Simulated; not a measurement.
## 1T-MgBr2 under Ga2Se2, AB: dipole of the cell against applied field, fitted and tested on a withheld row

System: 1T-MgBr2 under Ga2Se2, AB, 2 Br, 1 Mg, 2 Se and 2 Ga in the cell. Cell as run: a = 3.787, b = 3.787, c = 29.103 Å, angles 90.0, 90.0, 120.0°, 7 atoms. From the study “Stack of 1T-MgBr2 under Ga2Se2, shifted by a third of the diagonal in a perpendicular field”.

Method: plane-wave DFT, PBE-D3(BJ), built-in PAW; response to a field along the normal, atoms held. Semilocal functionals give gaps that are too small, and excitons are not included. Spin-orbit coupling is left out.

The table, with one value held back:

| applied field (V/Å) | dipole of the cell (e·Å) |
| --- | --- |
| -0.05 | ? |
| 0 | -0.0062 |
| 0.05 | 0.0320 |
| 0.1 | 0.0703 |
| 0.2 | 0.1467 |
| 0.3 | 0.2232 |

**Question.** What dipole of the cell should the row at applied field = -0.05 V/Å hold? Fit a suitable law to the other rows.

**Law.** In a weak field the induced dipole is proportional to the field, so the points should lie on a straight line whose intercept is the permanent dipole. In symbols, p = c0 + c1 F, with dipole of the cell in e·Å.

**Fit.** Least squares on 5 rows: the means are 0.13 for F and 0.0932 for the value; the sums about the means are Sxx = 0.058 and Sxy = 0.04435. So c1 = Sxy/Sxx = 0.764655 and c0 = 0.0932 − c1 × 0.13 = -0.0062052.

| applied field (V/Å) | computed | fit | computed − fit |
| --- | --- | --- | --- |
| 0 | -0.0062 | -0.00621 | 0.00001 |
| 0.05 | 0.0320 | 0.03203 | -0.00003 |
| 0.1 | 0.0703 | 0.07026 | 0.00004 |
| 0.2 | 0.1467 | 0.14673 | -0.00003 |
| 0.3 | 0.2232 | 0.22319 | 0.00001 |

The slope, 0.765 e Å²/V, is the response of the cell; times 14.40 eV Å it is a polarisability volume α of 11 Å³. Over the cell's area of 12.42 Å², 4πα/A = 11.1 Å, which in a slab model is d (1 − 1/ε).

**Prediction.** At applied field = -0.05 V/Å the law predicts -0.04444 e·Å. The computed value is -0.0444 e·Å, within one unit of its last digit of the prediction. The row lies beyond the fitted rows, so this is an extrapolation. The miss is of the size of the rounding of the printed values.

Wall times in the study that this comes from, which may hold more runs than are used here (PBE-D3(BJ), MgGa2Se2Br2, 7 atoms, k-mesh 12×12×1, cutoff 420 eV), all on 4 threads of Arm Neoverse V1, shared host:

| run | runs | wall time |
| --- | --- | --- |
| SCF, bands and DOS | 2 | 40 to 47 s each |
| SCF and bands | 4 | 28 to 32 s each |

[Hosts, paths, dates, database ids (printed as entryN), source tags and the programs' standing remarks are cut or masked in the printed files.]

[Maps of the electrostatic potential energy from the program leave out the sawtooth potential of an applied field or a dipole correction, so their vacuum need not be flat; planar profiles and work functions include it.]
